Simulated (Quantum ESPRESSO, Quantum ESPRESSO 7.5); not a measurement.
# IrAl(110), 4 layers against a metal electrode, stepped through the charge of the slab

Aim: how the results for IrAl(110), 4 layers against a metal electrode change with the charge of the slab.

Program: Quantum ESPRESSO 7.5. Level of theory: plane-wave DFT, PBE, GBRV ultrasoft pseudopotentials. Results are calculated unless marked as measured.

The structure was built from a prototype and need not be the compound's stable phase.

## Step 1: The starting structure

It takes space group Pm-3m (No. 221, cubic). Conventional cell: a = 3.020 Å, b = 3.020 Å, c = 3.020 Å, α = 90.00°, β = 90.00°, γ = 90.00°. Ir has 8 Al at 2.62 Å nearest. Nearest to Al lie 8 Ir at 2.62 Å. Farther neighbours are not listed.

Set-up: The slab is relaxed neutral, then held. ESM with bc3: vacuum below and a metal electrode about 6 Å above the top atoms. Cold smearing of 0.02 Ry. Charges are set per cell from the starting area. The slabs take the lattice constants of the bulk relaxed by the same program.

Members 2, 3, 4.5, 6, 7 and 8 took the same steps and show in the table alone.

## Step 2: Variable-cell relaxation of the reference

The bulk crystal is relaxed in cell and atoms; the members are built on its lattice constants.

Input file ref.vc.in:

```
&control
  prefix = 'ref.vc'
  outdir = './out'
  pseudo_dir = './pseudo'
  nstep = 40
  forc_conv_thr = 0.0003
  calculation = 'vc-relax'
/
&system
  ibrav = 0
  nat = 4
  ntyp = 2
  ecutwfc = 50
  ecutrho = 250
  occupations = 'smearing'
  smearing = 'mv'
  degauss = 0.02
/
&electrons
  conv_thr = 1e-09
  mixing_beta = 0.4
  electron_maxstep = 120
/
&ions
/
&cell
  press_conv_thr = 0.3
/
ATOMIC_SPECIES
  Ir  192.2170  ir_pbe_v1.2.uspp.F.UPF
  Al  26.9815  al_pbe_v1.uspp.F.UPF
CELL_PARAMETERS angstrom
  3.02000000000000 0.00000000000000 0.00000000000000
  0.00000000000000 4.27092495836675 0.00000000000000
  0.00000000000000 0.00000000000000 4.27092495836675
ATOMIC_POSITIONS crystal
  Ir  0.000000000000 0.000000000000 0.000000000000
  Al  0.500000000000 0.500000000000 0.000000000000
  Ir  0.000000000000 0.500000000000 0.500000000000
  Al  0.500000000000 0.000000000000 0.500000000000
K_POINTS automatic
  14 10 10 0 0 0
```

Command:

```console
$ OMP_NUM_THREADS=1 mpirun -n 4 pw.x -nk 4 -in ref.vc.in > ref.vc.out
```

Log:

```text
Program PWSCF v.7.5 starts
[citation notice left out]

     Parallel version (MPI & OpenMP), running on       4 processor cores
     Number of MPI processes:                 4
     Threads/MPI process:                     1

     MPI processes distributed on     1 nodes
[...]
Current dimensions of program PWSCF are:
     Max number of different atomic species (ntypx) = 10
     Max number of k-points (npk) =  40000
     Max angular momentum in pseudopotentials (lmaxx) =  4
     Found identity + (  0.0000 -0.5000 -0.5000) symmetry
     This is a supercell, fractional translations are disabled
     Message from routine setup:
     using ibrav=0 with symmetry is DISCOURAGED, use correct ibrav instead

     K-points division:     npool     =       4
     Subspace diagonalization in iterative solution of the eigenvalue problem:
     a serial algorithm will be used

     G-vector sticks info
     --------------------
     sticks:   dense  smooth     PW     G-vecs:    dense   smooth      PW
     Sum         921     733    227                24941    17697    3019

     Using Slab Decomposition

     bravais-lattice index     =            0
     lattice parameter (alat)  =       5.7070  a.u.
     unit-cell volume          =     371.7470 (a.u.)^3
     number of atoms/cell      =            4
     number of atomic types    =            2
     number of electrons       =        36.00
     number of Kohn-Sham states=           22
     kinetic-energy cutoff     =      50.0000  Ry
     charge density cutoff     =     250.0000  Ry
     scf convergence threshold =      1.0E-09
     mixing beta               =       0.4000
     number of iterations used =            8  plain     mixing
     energy convergence thresh.=      1.0E-04
     force convergence thresh. =      3.0E-04
     press convergence thresh. =      3.0E-01
     Exchange-correlation= SLA  PW   PBE  PBE
                           (   1   4   3   4   0   0   0)
     nstep                     =           40

     celldm(1)=   5.706973  celldm(2)=   0.000000  celldm(3)=   0.000000
     celldm(4)=   0.000000  celldm(5)=   0.000000  celldm(6)=   0.000000

     crystal axes: (cart. coord. in units of alat)
               a(1) = (   1.000000   0.000000   0.000000 )
               a(2) = (   0.000000   1.414214   0.000000 )
               a(3) = (   0.000000   0.000000   1.414214 )

     reciprocal axes: (cart. coord. in units 2 pi/alat)
               b(1) = (  1.000000  0.000000  0.000000 )
               b(2) = (  0.000000  0.707107  0.000000 )
               b(3) = (  0.000000  0.000000  0.707107 )

     PseudoPot. # 1 for Ir read from file:
     ./pseudo/ir_pbe_v1.2.uspp.F.UPF
     Pseudo is Ultrasoft + core correction, Zval = 15.0
     Generated by new atomic code, or converted to UPF format
     Using radial grid of  983 points,  7 beta functions with:
                l(1) =   0
                l(2) =   0
                l(3) =   1
                l(4) =   1
                l(5) =   1
                l(6) =   2
                l(7) =   2
     Q(r) pseudized with  8 coefficients,  rinner =    1.400   1.400   1.400
                                                       1.400   1.400

     PseudoPot. # 2 for Al read from file:
     ./pseudo/al_pbe_v1.uspp.F.UPF
     Pseudo is Ultrasoft + core correction, Zval =  3.0
     Generated by new atomic code, or converted to UPF format
     Using radial grid of  893 points,  3 beta functions with:
                l(1) =   0
                l(2) =   1
                l(3) =   2
     Q(r) pseudized with  8 coefficients,  rinner =    0.900   0.900   0.900
                                                       0.900   0.900

     atomic species   valence    mass     pseudopotential
     Ir               15.00   192.21700     Ir( 1.00)
     Al                3.00    26.98150     Al( 1.00)

     16 Sym. Ops., with inversion, found

   Cartesian axes

     site n.     atom                  positions (alat units)
         1        Ir     tau(   1) = (   0.0000000   0.0000000   0.0000000  )
         2        Al     tau(   2) = (   0.5000000   0.7071068   0.0000000  )
         3        Ir     tau(   3) = (   0.0000000   0.7071068   0.7071068  )
         4        Al     tau(   4) = (   0.5000000   0.0000000   0.7071068  )

     number of k points=   168  Marzari-Vanderbilt smearing, width (Ry)=  0.0200

     Number of k-points >= 100: set verbosity='high' to print them.

     Dense  grid:    24941 G-vectors     FFT dimensions: (  30,  45,  45)

     Smooth grid:    17697 G-vectors     FFT dimensions: (  25,  40,  40)

     Estimated max dynamical RAM per process >      81.06 MB

     Estimated total dynamical RAM >     305.96 MB

     Initial potential from superposition of free atoms

     starting charge      34.9950, renormalised to      36.0000

     negative rho (up, down):  7.460E-01 0.000E+00
     Starting wfcs are   32 randomized atomic wfcs

     total cpu time spent up to now is        2.2 secs

     per-process dynamical memory:    61.9 Mb

     Self-consistent Calculation

     iteration #  1     ecut=    50.00 Ry     beta= 0.40
     Davidson diagonalization with overlap
     ethr =  1.00E-02,  avg # of iterations =  2.4

     negative rho (up, down):  6.539E-01 0.000E+00

     total cpu time spent up to now is        4.4 secs

     total energy              =    -376.35771038 Ry
     estimated scf accuracy    <       3.25854489 Ry

     iteration #  2     ecut=    50.00 Ry     beta= 0.40
[...]
negative rho (up, down):  6.608E-01 0.000E+00

[...]
total energy              =    -377.20549495 Ry
     estimated scf accuracy    <       0.31240703 Ry

     iteration #  3     ecut=    50.00 Ry     beta= 0.40
[...]
negative rho (up, down):  6.434E-01 0.000E+00

[...]
total energy              =    -377.24367460 Ry
     estimated scf accuracy    <       0.01830435 Ry

     iteration #  4     ecut=    50.00 Ry     beta= 0.40
[...]
negative rho (up, down):  6.442E-01 0.000E+00

[...]
total energy              =    -377.24476294 Ry
     estimated scf accuracy    <       0.01471753 Ry

     iteration #  5     ecut=    50.00 Ry     beta= 0.40
[...]
negative rho (up, down):  6.450E-01 0.000E+00

[...]
total energy              =    -377.24738470 Ry
     estimated scf accuracy    <       0.00002571 Ry

     iteration #  6     ecut=    50.00 Ry     beta= 0.40
[...]
new trust radius        =       0.0008745501 bohr
     new conv_thr            =            1.0E-11 Ry

     new unit-cell volume =    370.26287 a.u.^3 (    54.86730 Ang^3 )
     density =     13.26793 g/cm^3

CELL_PARAMETERS (angstrom)
   3.015517610   0.000000000   0.000000000
   0.000000000   4.265557965   0.000000000
   0.000000000   0.000000000   4.265557965

ATOMIC_POSITIONS (crystal)
Ir               0.0000000000        0.0000000000        0.0000000000
Al               0.5000000000        0.5000000000        0.0000000000
Ir               0.0000000000        0.5000000000        0.5000000000
Al               0.5000000000        0.0000000000        0.5000000000

[...]
NEW-OLD atomic charge density approx. for the potential
     New effective cutoffs (rho, wfc):  250.44   50.14

     negative rho (up, down):  6.450E-01 0.000E+00

     total cpu time spent up to now is       42.7 secs

     per-process dynamical memory:    93.0 Mb

     Self-consistent Calculation

     iteration #  1     ecut=    50.00 Ry     beta= 0.40
     Davidson diagonalization with overlap
     ethr =  1.00E-06,  avg # of iterations =  2.0

     Threshold (ethr) on eigenvalues was too large:
     Diagonalizing with lowered threshold

     Davidson diagonalization with overlap
     ethr =  3.10E-10,  avg # of iterations =  2.5

     negative rho (up, down):  6.450E-01 0.000E+00

     total cpu time spent up to now is       46.9 secs

     total energy              =    -377.24746648 Ry
     estimated scf accuracy    <       0.00000009 Ry

[...]
iteration #  6     ecut=    50.00 Ry     beta= 0.40
[...]
negative rho (up, down):  6.450E-01 0.000E+00

[...]
End of self-consistent calculation

     Number of k-points >= 100: set verbosity='high' to print the bands.

     the Fermi energy is    18.0148 ev

!    total energy              =    -377.24746648 Ry
     estimated scf accuracy    <          9.3E-12 Ry
     smearing contrib. (-TS)   =      -0.00105252 Ry
     internal energy E=F+TS    =    -377.24641397 Ry

     The total energy is F=E-TS. E is the sum of the following terms:
     one-electron contribution =     -70.21334004 Ry
     hartree contribution      =      61.05730195 Ry
     xc contribution           =    -109.78040196 Ry
     ewald contribution        =    -258.30997392 Ry

     convergence has been achieved in   6 iterations

     negative rho (up, down):  6.450E-01 0.000E+00

     Forces acting on atoms (cartesian axes, Ry/au):

     atom    1 type  1   force =     0.00000000    0.00000000    0.00000000
     atom    2 type  2   force =     0.00000000    0.00000000    0.00000000
     atom    3 type  1   force =     0.00000000    0.00000000    0.00000000
     atom    4 type  2   force =     0.00000000    0.00000000    0.00000000

     Total force =     0.000000     Total SCF correction =     0.000000

     Computing stress (Cartesian axis) and pressure

     negative rho (up, down):  6.450E-01 0.000E+00
          total   stress  (Ry/bohr**3)                   (kbar)     P=        0.03
  -0.00000213   0.00000000   0.00000000           -0.31        0.00        0.00
   0.00000000   0.00000140   0.00000000            0.00        0.21        0.00
   0.00000000   0.00000000   0.00000140            0.00        0.00        0.21

     Energy error            =      1.1E-06 Ry
     Gradient error          =      0.0E+00 Ry/Bohr
     Cell gradient error     =      3.1E-01 kbar

     number of scf cycles    =   3
     number of bfgs steps    =   2

     enthalpy           old  =    -377.2474653676 Ry
     enthalpy           new  =    -377.2474664847 Ry

     CASE: enthalpy          _new < enthalpy          _old

     new trust radius        =       0.0002065623 bohr
     new conv_thr            =            1.0E-11 Ry

     new unit-cell volume =    370.27538 a.u.^3 (    54.86915 Ang^3 )
     density =     13.26748 g/cm^3

CELL_PARAMETERS (angstrom)
   3.015355754   0.000000000   0.000000000
   0.000000000   4.265744510   0.000000000
   0.000000000   0.000000000   4.265744510

ATOMIC_POSITIONS (crystal)
Ir               0.0000000000        0.0000000000        0.0000000000
Al               0.5000000000        0.5000000000        0.0000000000
Ir               0.0000000000        0.5000000000        0.5000000000
Al               0.5000000000        0.0000000000        0.5000000000

[...]
NEW-OLD atomic charge density approx. for the potential
     New effective cutoffs (rho, wfc):  250.46   50.15

     negative rho (up, down):  6.450E-01 0.000E+00

     total cpu time spent up to now is       57.2 secs

     per-process dynamical memory:    93.0 Mb

[...]
!    total energy              =    -377.24746656 Ry
[...]
Total force =     0.000000     Total SCF correction =     0.000000
[...]
number of bfgs steps    =   3
[...]
new trust radius        =       0.0002272346 bohr
[...]
!    total energy              =    -377.24746661 Ry
[...]
Total force =     0.000000     Total SCF correction =     0.000000
[...]
Self-consistent Calculation

     iteration #  1     ecut=    50.00 Ry     beta= 0.40
     Davidson diagonalization with overlap
     c_bands:  1 eigenvalues not converged
     c_bands:  1 eigenvalues not converged
     c_bands:  1 eigenvalues not converged
     c_bands:  1 eigenvalues not converged
     ethr =  1.00E-06,  avg # of iterations = 13.9

     negative rho (up, down):  6.512E-01 0.000E+00

     total cpu time spent up to now is       89.5 secs

     total energy              =    -376.23274517 Ry
     estimated scf accuracy    <       3.50301877 Ry

[...]
iteration # 12     ecut=    50.00 Ry     beta= 0.40
[...]
negative rho (up, down):  6.450E-01 0.000E+00

[...]
End of self-consistent calculation

     Number of k-points >= 100: set verbosity='high' to print the bands.

     the Fermi energy is    18.0140 ev

!    total energy              =    -377.24743561 Ry
     estimated scf accuracy    <          8.7E-12 Ry
     smearing contrib. (-TS)   =      -0.00105284 Ry
     internal energy E=F+TS    =    -377.24638277 Ry

     The total energy is F=E-TS. E is the sum of the following terms:
     one-electron contribution =     -70.21775274 Ry
     hartree contribution      =      61.05860908 Ry
     xc contribution           =    -109.78024768 Ry
     ewald contribution        =    -258.30699143 Ry

     convergence has been achieved in  12 iterations

     negative rho (up, down):  6.450E-01 0.000E+00

     Forces acting on atoms (cartesian axes, Ry/au):

     atom    1 type  1   force =     0.00000000    0.00000000    0.00000000
     atom    2 type  2   force =     0.00000000    0.00000000    0.00000000
     atom    3 type  1   force =     0.00000000    0.00000000    0.00000000
     atom    4 type  2   force =     0.00000000    0.00000000    0.00000000

     Total force =     0.000000     Total SCF correction =     0.000000

     Computing stress (Cartesian axis) and pressure

     negative rho (up, down):  6.450E-01 0.000E+00
          total   stress  (Ry/bohr**3)                   (kbar)     P=        0.01
  -0.00000119   0.00000000   0.00000000           -0.17        0.00        0.00
   0.00000000   0.00000075   0.00000000            0.00        0.11        0.00
   0.00000000   0.00000000   0.00000075            0.00        0.00        0.11

[...]
=------------------------------------------------------------------------------=
   JOB DONE.
=------------------------------------------------------------------------------=
```

Run time: 1.9 min. Hardware: 4 MPI ranks of Intel Xeon Platinum 8488C (Sapphire Rapids), shared host; peak memory 0.51 GiB.

The steps of the relaxation:

| step | energy less that of the first step (eV) | largest force (eV/Å) | volume (Å³) |
| --- | --- | --- | --- |
| 1 | 0.0000 | 0.0000 | 55.09 |
| 2 | -0.0006 | 0.0000 | 54.84 |
| 3 | -0.0006 | 0.0000 | 54.87 |
| 4 | -0.0006 | 0.0000 | 54.87 |
| 5 | -0.0006 | 0.0000 | 54.87 |
| 6 | -0.0002 | 0.0000 | 54.87 |

| cell as run | before | after | change |
| --- | --- | --- | --- |
| a (Å) | 3.020 | 3.015 | -0.2 % |
| b (Å) | 4.271 | 4.266 | -0.1 % |
| c (Å) | 4.271 | 4.266 | -0.1 % |
| volume (Å³/atom) | 13.77 | 13.72 | -0.4 % |

Final coordinates:

```xyz
4
Lattice="3.0152 0.0000 0.0000 0.0000 4.2659 0.0000 0.0000 0.0000 4.2659" Properties=species:S:1:pos:R:3 pbc="T T T"
Ir    0.0000    0.0000    0.0000
Al    1.5076    2.1329    0.0000
Ir    0.0000    2.1329    2.1329
Al    1.5076    0.0000    2.1329
```

 The last row is no step: it is a fresh SCF in the final cell with a new plane-wave basis, +0 meV from the row before.

Read from the output:

- free energy: -5132.7128 eV
- Fermi energy: 18.01 eV

(Part 1 of 4 ends here.)

[Logs are printed without paths, hosts, clocks, repeated set-up lines and the standing remarks that a program may print on its own settings, such as how far it seeks lower states.]

[Hosts, paths, dates, database ids (printed as entryN), source tags and the programs' standing remarks are cut or masked in the printed files.]

[Maps of the electrostatic potential energy from the unnamed code leave out the sawtooth potential of an applied field or a dipole correction, so their vacuum need not be flat; planar profiles and work functions include it.]
